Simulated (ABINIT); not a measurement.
**SrTiO3 (Tausonite): Bethe-Salpeter spectra with ABINIT**

How far does the k mesh set the exciton binding of SrTiO3 (Tausonite)?

Main program and level: ABINIT 10.8.3; PBE and many-body steps on it, plane waves.

## (1) Starting point

Symmetry: Pm-3m, No. 221, cubic system. The conventional cell has a = 3.905 Å, b = 3.905 Å, c = 3.905 Å, α = 90.00°, β = 90.00°, γ = 90.00°. Nearest to Sr lie 12 O at 2.76 Å. Nearest to Ti lie 6 O at 1.95 Å. O has 2 Ti at 1.95 Å and 4 Sr at 2.76 Å nearest. Farther neighbours and most contacts between anions are not listed.

The cell and positions come from the Crystallography Open Database and are kept as given unless a step says otherwise.

## (2) Empty states on the mesh, 4×4×4 mesh, 98 bands

This step: ABINIT 10.8.3; DFT, PBE, plane waves, norm-conserving pseudopotentials.

The sums over transitions need many empty states on a uniform mesh; this step solves for them.

run.abi

```
acell 3*1.0 Angstrom
rprim 
  3.905280000000 0.000000000000 0.000000000000
  0.000000000000 3.905280000000 0.000000000000
  0.000000000000 0.000000000000 3.905280000000
ntypat 3
znucl 38 22 8
natom 5
typat 1 2 3 3 3
xred 
  0.500000000000 0.500000000000 0.500000000000
  0.000000000000 0.000000000000 0.000000000000
  0.500000000000 0.000000000000 0.000000000000
  0.000000000000 0.500000000000 0.000000000000
  0.000000000000 0.000000000000 0.500000000000
pp_dirpath "pseudos"
pseudos "Sr.upf, Ti.upf, O.upf"
ecut 38
ngkpt 4 4 4
nshiftk 1
shiftk 0 0 0
kptopt 1
chksymbreak 0
iscf -2
irdden 1
istwfk *1
nband 98
nbdbuf 8
tolwfr 1e-09
nstep 60
prtvol 0
indata_prefix "in"
outdata_prefix "out"
tmpdata_prefix "tmp"
```

Run with:

```bash
$ OMP_NUM_THREADS=1 mpirun -n 8 abinit run.abi > log
```

Numbers of over 12 decimals in the logs are rounded to 6 here.

Output:

```text
.Version 10.8.3 of ABINIT. v10.8.2 released Aug 2026.

 Symmetries : space group Pm -3 m (#221); Bravais cP (primitive cubic)
[... echo of the input left out ...]
== DATASET  1 ==================================================================
-   mpi_nproc: 8, omp_nthreads: 1 (-1 if OMP is not activated)
-    --> not optimal distribution: autoparal keyword recommended in input file <--

--- !DatasetInfo
iteration_state: {dtset: 1, }
dimensions: {natom: 5, nkpt: 10, mband: 98, nsppol: 1, nspinor: 1, nspden: 1, mpw: 4632, }
cutoff_energies: {ecut:  38.0, pawecutdg:  -1.0, }
[...]
2.02821    2.04835    2.04835    2.04835    2.15124    2.15124    2.15124    2.16497
   2.16497    2.16497    2.16764    2.16764    2.25951    2.25951    2.25951    2.46087
   2.46178    2.46897
 prteigrs : prtvol=0 or 1, do not print more k-points.

== END DATASET(S) ==============================================================
================================================================================

 -outvars: echo values of variables after computation  --------
            nband          98
             nkpt          10
          spgroup         221
 [... the other variables as echoed above ...]

 Calculation completed.
```

It took 23 s on 8 MPI ranks of Arm Neoverse V2, shared host; peak memory 0.6 GiB.

Numbers from this step:

| Quantity | Value |
| --- | --- |
| gap | 1.908 eV |
| k of the valence top | 0.5, 0.5, 0.5 |
| k of the conduction bottom | 0, 0, 0 |
| least direct gap | 2.263 eV |
| k points computed | 10 |
| lowest point of the top converged band, above the valence top | 51.9865 eV |

On this mesh the gap is 1.908 eV.

The density comes from a self-consistent run that is not shown.

## (3) Screening, 4×4×4 mesh, 90 bands, screening to 130.6 eV

The RPA dielectric matrix is built and inverted for each q.

This step: RPA screening on PBE, plane waves, norm-conserving pseudopotentials.

run.abi, as its differences from that of step 2:

```diff
@@ -23,10 +23,11 @@
 chksymbreak 0
-iscf -2
-irdden 1
 istwfk *1
-nband 98
-nbdbuf 8
-tolwfr 1e-09
-nstep 60
-prtvol 0
+occopt 1
+irdwfk 1
+optdriver 3
+nband 90
+ecuteps 4.8
+inclvkb 2
+awtr 1
+symchi 1
 indata_prefix "in"
```

Output:

```text
.Version 10.8.3 of ABINIT. v10.8.2 released Aug 2026.

 Symmetries : space group Pm -3 m (#221); Bravais cP (primitive cubic)
[... echo of the input left out ...]
== DATASET  1 ==================================================================
-   mpi_nproc: 8, omp_nthreads: 1 (-1 if OMP is not activated)

--- !DatasetInfo
iteration_state: {dtset: 1, }
dimensions: {natom: 5, nkpt: 10, mband: 90, nsppol: 1, nspinor: 1, nspden: 1, mpw: 4632, }
cutoff_energies: {ecut:  38.0, pawecutdg:  -1.0, }
[...]
--------------------------------------------------------------------------------
[... chi0 elements left out ...]
 For q-point:  0.000010 0.000020 0.000030
  dielectric constant =   6.4045
  dielectric constant without local fields =   6.7606

  Average fulfillment of the sum rule on Im[epsilon] for q-point    1 :     54.94  [%]
[... wings left out ...]
  q-point number  2        q = ( 0.250000, 0.000000, 0.000000) [r.l.u.]
--------------------------------------------------------------------------------
[... chi0 elements left out ...]
  Average fulfillment of the sum rule on Im[epsilon] for q-point    2 :     69.21  [%]

 [... 8 further q-points ...]
```

It took 23 s on 8 MPI ranks; peak memory 1.6 GiB; 3.1 min of CPU time.

This step gave:

| Property | Result |
| --- | --- |
| ε∞ with local fields, on this mesh, along the program's q direction | 6.404 |
| the same without local fields | 6.761 |
| plasma frequency | 30.43 eV |
| plane waves in the screening matrix | 203 |

Local fields lower ε∞ by 5 %. On a Γ-centred mesh this coarse the value itself is usually too large, while a short band sum pulls it down.

## (4) Self-energy, 4×4×4 mesh, 90 bands, screening to 130.6 eV

The self-energy is evaluated for the states that the input lists, and the levels follow from it, in one-shot runs by the linearised quasiparticle equation.

This step: G0W0 on PBE, plane waves, norm-conserving pseudopotentials.

run.abi, as its differences from that of step 3:

```diff
@@ -26,8 +26,17 @@
 irdwfk 1
-optdriver 3
+optdriver 4
 nband 90
+gwcalctyp 0
+ecutsigx 38
+symsigma 1
+nkptgw 2
+kptgw 
+  0.5000000000 0.5000000000 0.5000000000
+  0.0000000000 0.0000000000 0.0000000000
+bdgw 
+  18 23
+  18 23
 ecuteps 4.8
-inclvkb 2
-awtr 1
-symchi 1
+irdscr 1
+ppmodel 1
 indata_prefix "in"
```

Output:

```text
.Version 10.8.3 of ABINIT. v10.8.2 released Aug 2026.

 Symmetries : space group Pm -3 m (#221); Bravais cP (primitive cubic)
[... echo of the input left out ...]
== DATASET  1 ==================================================================
-   mpi_nproc: 8, omp_nthreads: 1 (-1 if OMP is not activated)

--- !DatasetInfo
iteration_state: {dtset: 1, }
dimensions: {natom: 5, nkpt: 10, mband: 90, nsppol: 1, nspinor: 1, nspden: 1, mpw: 4632, }
cutoff_energies: {ecut:  38.0, pawecutdg:  -1.0, }
[...]
Band     E0 <VxcDFT>   SigX SigC(E0)      Z dSigC/dE  Sig(E)    E-E0       E
[...]
22   8.833 -18.883 -11.450  -5.222   0.783  -0.277 -17.151   1.732  10.565
       23   8.833 -18.883 -11.450  -5.222   0.783  -0.277 -17.151   1.732  10.565

== END DATASET(S) ==============================================================
================================================================================

 -outvars: echo values of variables after computation  --------
           etotal      0.0000000000E+00
            nband          90
             nkpt          10
          spgroup         221
 [... the other variables as echoed above ...]

 Calculation completed.
```

Run time: 6 s. Hardware: 8 MPI ranks; peak memory 1.7 GiB; 47 s of CPU time.

This step gave:

* G0W0 gap on the points computed: 3.532 eV
* starting gap on the mesh: 1.908 eV
* k of the valence top: 0.5, 0.5, 0.5
* k of the conduction bottom: 0, 0, 0
* least direct G0W0 gap on the computed points: 3.909 eV

The gap on the mesh goes from 1.91 eV to 3.53 eV, a correction of +1.62 eV.

The gap opens by 1.624 eV; the next steps shift the empty bands rigidly by 1.646 eV, the correction at the start's least direct gap.

## (5) Dielectric constant by perturbation theory

The response to a uniform field gives ε∞, a yardstick for the screening that GW builds on its mesh.

This step: DFT, PBE, linear response to an electric field, plane waves, norm-conserving pseudopotentials.

run.abi, as its differences from that of step 4:

```diff
@@ -18,25 +18,31 @@
 ecut 38
-ngkpt 4 4 4
+ngkpt 6 6 6
 nshiftk 1
-shiftk 0 0 0
-kptopt 1
+shiftk 0.5 0.5 0.5
 chksymbreak 0
+ndtset 3
+nband 20
+occopt 1
 istwfk *1
-occopt 1
-irdwfk 1
-optdriver 4
-nband 90
-gwcalctyp 0
-ecutsigx 38
-symsigma 1
-nkptgw 2
-kptgw 
-  0.5000000000 0.5000000000 0.5000000000
-  0.0000000000 0.0000000000 0.0000000000
-bdgw 
-  18 23
-  18 23
-ecuteps 4.8
-irdscr 1
-ppmodel 1
+nstep 60
+tolwfr1 1e-18
+iscf2 -3
+rfelfd2 2
+kptopt2 2
+getwfk2 1
+tolwfr2 1e-18
+rfelfd3 3
+kptopt3 2
+getwfk3 1
+getddk3 2
+tolvrs3 1e-08
+rfdir 1 1 1
+nqpt2 1
+nqpt3 1
+qpt 0 0 0
+prtwf3 0
+prtden 0
+optforces1 0
+optstress1 0
+kptopt1 1
 indata_prefix "in"
```

Output:

```text
.Version 10.8.3 of ABINIT. v10.8.2 released Aug 2026.

 DATASET    1 : space group Pm -3 m (#221); Bravais cP (primitive cubic)
[... echo of the input left out ...]
== DATASET  1 ==================================================================
-   mpi_nproc: 8, omp_nthreads: 1 (-1 if OMP is not activated)
-    --> not optimal distribution: autoparal keyword recommended in input file <--

--- !DatasetInfo
iteration_state: {dtset: 1, }
dimensions: {natom: 5, nkpt: 10, mband: 20, nsppol: 1, nspinor: 1, nspden: 1, mpw: 4508, }
cutoff_energies: {ecut:  38.0, pawecutdg:  -1.0, }
[...]
(from electric field response)
   if specified in the inputs, charge neutrality has been imposed
     j1       j2             matrix element
  dir pert dir pert     real part    imaginary part

[...]
2    5   3    7         0.0000000000         0.0000000000
   3    5   3    7        -5.7577216001         0.0000000000

== END DATASET(S) ==============================================================
================================================================================

 -outvars: echo values of variables after computation  --------
          spgroup         221
 [... the other variables as echoed above ...]

 Calculation completed.
```

The job ended after 7.6 min (8 MPI ranks; peak memory 1.2 GiB; 61 min of CPU time).

The field response gives a mean ε∞ of 6.14, which the model screening below takes as its input.

## (6) Excitons

Light makes an electron and a hole together. The Bethe-Salpeter equation adds their screened attraction and their exchange, in a window of bands around the gap.

This step: Bethe-Salpeter equation on PBE with a scissors shift, plane waves, norm-conserving pseudopotentials.

run.abi, as its differences from that of step 5:

```diff
@@ -18,31 +18,25 @@
 ecut 38
-ngkpt 6 6 6
+ngkpt 4 4 4
 nshiftk 1
-shiftk 0.5 0.5 0.5
+shiftk 0 0 0
+kptopt 1
 chksymbreak 0
-ndtset 3
-nband 20
+istwfk *1
 occopt 1
-istwfk *1
-nstep 60
-tolwfr1 1e-18
-iscf2 -3
-rfelfd2 2
-kptopt2 2
-getwfk2 1
-tolwfr2 1e-18
-rfelfd3 3
-kptopt3 2
-getwfk3 1
-getddk3 2
-tolvrs3 1e-08
-rfdir 1 1 1
-nqpt2 1
-nqpt3 1
-qpt 0 0 0
-prtwf3 0
-prtden 0
-optforces1 0
-optstress1 0
-kptopt1 1
+irdwfk 1
+optdriver 99
+bs_calctype 1
+mbpt_sciss 1.646 eV
+bs_loband 15
+nband 23
+bs_exchange_term 1
+bs_coulomb_term 11
+bs_coupling 0
+bs_algorithm 1
+bs_freq_mesh 0 7 0.05 eV
+zcut 0.1 eV
+ecuteps 3
+ecutwfn 19
+inclvkb 2
+irdscr 1
 indata_prefix "in"
```

Output:

```text
.Version 10.8.3 of ABINIT. v10.8.2 released Aug 2026.

 Symmetries : space group Pm -3 m (#221); Bravais cP (primitive cubic)
[... echo of the input left out ...]
== DATASET  1 ==================================================================
-   mpi_nproc: 8, omp_nthreads: 1 (-1 if OMP is not activated)

--- !DatasetInfo
iteration_state: {dtset: 1, }
dimensions: {natom: 5, nkpt: 10, mband: 23, nsppol: 1, nspinor: 1, nspden: 1, mpw: 1622, }
cutoff_energies: {ecut:  19.0, pawecutdg:  -1.0, }
electrons: {nelect:   4.00000000E+01, charge:   0.00000000E+00, occopt:   1.00000000E+00, tsmear:   1.00000000E-02, }

 Exciton: Calculation of dielectric properties by solving the Bethe-Salpeter equation
 in frequency domain and reciprocal space on a transitions basis set.
 Based on a program developed by L. Reining, V. Olevano, F. Sottile,
 S. Albrecht, and G. Onida. Incorporated in ABINIT by M. Giantomassi.

.Using double precision arithmetic ; gwpc =  8

[... cell and pseudopotentials left out ...]
--------------------------------------------------------------------------------

 ==== K-mesh for the wavefunctions ====
 Number of points in the irreducible wedge :    10
[... list of points left out ...]
 Together with 48 symmetry operations and time-reversal symmetry
 yields    64 points in the full Brillouin Zone.

 ==== Q-mesh for the screening function ====
 Number of points in the irreducible wedge :    10
[... list of points left out ...]
 Together with 48 symmetry operations and time-reversal symmetry
 yields    64 points in the full Brillouin Zone.

 vcoul_init : cutoff-mode = AUXILIARY_FUNCTION
 q-points for optical limit:   1
     1)      0.000010    0.000020    0.000030
 setmesh: FFT mesh size selected  =    24x   24x   24
          total number of points  =        13824

 ==== Fundamental parameters for the solution of the Bethe-Salpeter equation: ====
 Algorithm: Direct diagonalization.
 Dimension of the v, W matrices,  npweps  = 93
 Cutoff for the wavefunctions,    npwwfn  = 1575
 Number of k-points in the IBZ,   nkibz   = 10
 Highest empty band included,     nband   = 23
 === Spin UP ===
 Number of resonant transitions          1152
 Lowest occupied state                   15
 Highest occupied state                  20
 Lowest unoccupied state                 21
 Highest unoccupied state                23
 Minimum frequency [eV]           Emin    =   0.00
 Maximum frequency [eV]           Emax    =   7.00
 Frequency step [eV]              dE      =   0.05
 Lorentzian broadening [eV]       eta     =   0.10
 RPA L0 with KS energies and KS wavefunctions
 Scissors operator energy [eV] =          1.65
 Local fields effects (v term) included
 Excitonic effects (W term) included
 Full W_GG' included
 W is read from an external SCR file
 Resonant-only calculation (Hermitian case)

 Calculating epsilon_Macro(q-->0,w), along the following directions:
 q = (  1.174549  0.000000  0.000000) [r.l.u.]
 q = (  0.000000  1.174549  0.000000) [r.l.u.]
 q = (  0.000000  0.000000  1.174549) [r.l.u.]
 q = (  1.174549  0.000000  0.000000) [r.l.u.]
 q = (  0.000000  1.174549  0.000000) [r.l.u.]
 q = (  0.000000  0.000000  1.174549) [r.l.u.]
 Number of electrons calculated from density =   39.9718; Expected =   40.0000
 average of density, n =  0.099449
 r_s =    1.3390
 omega_plasma =   30.4198 [eV]

. Writing resonant excitonic Hamiltonian on file out_BSR; file size=   0.01 [Gb].
 Direct diagonalization of the resonant excitonic Hamiltonian, Matrix size= 1152
. Using LAPACK sequential version.
 Excitonic eigenvalues in eV up to n=   32
   3.45003   3.45014   3.45015   3.45477   3.45478   3.45485   3.48859   3.48860
   3.48995   3.76764   3.76770   3.76780   3.77188   3.77192   3.77200   3.85032
   3.85032   3.85033   3.85045   3.85045   3.85046   4.06427   4.06428   4.06432
   4.06494   4.06496   4.06499   4.26800   4.26844   4.27404   4.29782   4.29785

 First excitonic eigenvalue=    3.45 [eV]
 Last  excitonic eigenvalue=   11.27 [eV]

 GW  direct gap       3.91  0.00 [eV]
 EXC direct gap       3.45  0.00 [eV]
 EXC binding energy   0.46  0.00 [eV]

 Excitonic eigenvalues up to the GW energy gap [eV]
  1 (  3.45  0.00)
  2 (  3.45  0.00)
  3 (  3.45  0.00)
  4 (  3.45  0.00)
  5 (  3.45  0.00)
  6 (  3.45  0.00)
[...]
19 (  3.85  0.00)
 20 (  3.85  0.00)
 21 (  3.85  0.00)

 Macroscopic dielectric function:
 omega [eV] <KS_RPA_nlf>  <GW_RPA_nlf>  <BSE>
   0.0000   3.7129   0.0000   2.8533   0.0000   3.2198   0.0000
   0.0500   3.7135   0.0024   2.8534   0.0007   3.2201   0.0012
   0.1000   3.7153   0.0049   2.8539   0.0014   3.2210   0.0024
   0.1500   3.7183   0.0073   2.8548   0.0021   3.2225   0.0036
   0.2000   3.7226   0.0098   2.8560   0.0028   3.2246   0.0048
   0.2500   3.7281   0.0123   2.8576   0.0035   3.2273   0.0060
   0.3000   3.7349   0.0149   2.8595   0.0042   3.2306   0.0072
   0.3500   3.7429   0.0175   2.8617   0.0049   3.2345   0.0085
   0.4000   3.7523   0.0202   2.8643   0.0056   3.2391   0.0097
   0.4500   3.7631   0.0230   2.8673   0.0063   3.2442   0.0110

 Writing KS-RPA macroscopic dielectric function without local fields to file: out_RPA_NLF_MDF
 Writing GW-RPA macroscopic dielectric function without local fields to file: out_GW_NLF_MDF
 Writing EXC Macroscopic dielectric function to file: out_EXC_MDF

== END DATASET(S) ==============================================================
================================================================================

 -outvars: echo values of variables after computation  --------
           etotal      0.0000000000E+00
            nband          23
             nkpt          10
          spgroup         221
 [... the other variables as echoed above ...]

 Calculation completed.
```

Elapsed: 23 s, on 8 MPI ranks; peak memory 0.73 GiB; 3 min of CPU time.

This step gave:

```yaml
direct_gap_of_the_transition_levels: 3.909 eV
transitions_in_the_window: 1152
first_strong_exciton_over_a_fiftieth_of_the_strongest_listed: 3.455 eV
lowest_state: 3.450 eV
binding_of_the_lowest_state_below_the_direct_gap: 0.4590 eV
coulomb_term_of_one_mesh_cell: 0.4088 eV
```

The binding is 1.1 times the screened Coulomb term of one mesh cell (0.41 eV), so it is not shown settled.

The lowest state lies at 3.450 eV, 0.459 eV under the direct gap.

Lines within 3 meV are set at the lowest of them, and the highest group, which the list may cut short, is left out. Lines of the exciton spectrum (strongest = 100):

| position (eV) | lines merged | oscillator strength, relative |
| --- | --- | --- |
| 3.450 | 3 | 0.0 |
| 3.455 | 3 | 85 |
| 3.489 | 3 | 0.0 |
| 3.768 | 3 | 0.0 |
| 3.772 | 3 | 100 |

The ε₂ has structure finer than the step of the table below, so its rows give means over 0.2 eV, whole bins alone (the curve runs from 0 to 6.95 eV). Peaks (eV: height): BSE 3.45: 7.84, 3.75: 8.91, 4.30: 5.55, 5.15: 14.5; no electron-hole interaction 4.25: 7.28, 5.70: 9.32, 6.15: 12.2; Kohn-Sham, no shift 2.60: 7.34, 4.05: 9.20, 4.50: 12.3.

Mean over the three Cartesian directions of q; broadening 0.1 eV; transition window only. Limits: finite bands, cutoff and mesh; no spin-orbit coupling; coarse k mesh; exciton not shown settled in the k mesh. Table of ε₂ by photon energy; means over each step:

| photon energy (eV) | BSE | no electron-hole interaction | Kohn-Sham, no shift |
| --- | --- | --- | --- |
| 0.2 | 0.00480 | 0.00280 | 0.00983 |
| 0.4 | 0.00974 | 0.00560 | 0.0203 |
| 0.6 | 0.0150 | 0.00854 | 0.0319 |
| 0.8 | 0.0207 | 0.0116 | 0.0457 |
| 1.0 | 0.0271 | 0.0151 | 0.0631 |
| 1.2 | 0.0345 | 0.0188 | 0.0865 |
| 1.4 | 0.0434 | 0.0230 | 0.121 |
| 1.6 | 0.0542 | 0.0279 | 0.176 |
| 1.8 | 0.0680 | 0.0337 | 0.285 |
| 2.0 | 0.0862 | 0.0406 | 0.594 |
| 2.2 | 0.111 | 0.0491 | 1.95 |
| 2.4 | 0.149 | 0.0600 | 2.91 |
| 2.6 | 0.208 | 0.0745 | 6.14 |
| 2.8 | 0.317 | 0.0945 | 4.53 |
| 3.0 | 0.562 | 0.124 | 3.51 |
| 3.2 | 1.42 | 0.172 | 2.16 |
| 3.4 | 5.64 | 0.262 | 1.02 |
| 3.6 | 5.41 | 0.492 | 1.49 |
| 3.8 | 7.26 | 1.54 | 3.45 |
| 4.0 | 3.35 | 2.63 | 6.82 |
| 4.2 | 3.96 | 5.83 | 7.14 |
| 4.4 | 3.41 | 4.89 | 10.8 |
| 4.6 | 1.64 | 3.47 | 10.1 |
| 4.8 | 3.08 | 2.79 | 4.76 |
| 5.0 | 9.44 | 1.09 | 2.05 |
| 5.2 | 12.4 | 1.25 | 1.41 |
| 5.4 | 6.03 | 3.07 | 1.11 |
| 5.6 | 4.54 | 5.57 | 1.11 |
| 5.8 | 2.67 | 7.56 | 1.48 |
| 6.0 | 1.35 | 9.67 | 0.710 |
| 6.2 | 0.779 | 11.2 | 0.383 |
| 6.4 | 0.618 | 5.70 | 0.316 |
| 6.6 | 0.493 | 2.42 | 0.171 |
| 6.8 | 0.578 | 1.54 | 0.112 |

[end of part 1 of 3]

[Paths, hosts, dates, memory and timing lines, banners, echoed tables and standing remarks are left out of the program output.]

[Logs are printed without paths, hosts, clocks, repeated set-up lines and the standing remarks that a program may print on its own settings, such as how far it seeks lower states.]

[Runs of the session that timed out or met a known fault of the program may be left out.]

[Hosts, paths, dates, database ids (printed as entryN), source tags and the programs' standing remarks are cut or masked in the printed files.]

[G0W0 gaps are taken among the corrected bands and points alone; a level outside them can change the order at an edge.]

[Where the unnamed code stands beside ABINIT at settings called matched, ABINIT's density can come from a denser mesh and the files from another edition; pairs whose starting gaps differed by over 0.03 eV were left out, so agreement reads better than it is.]
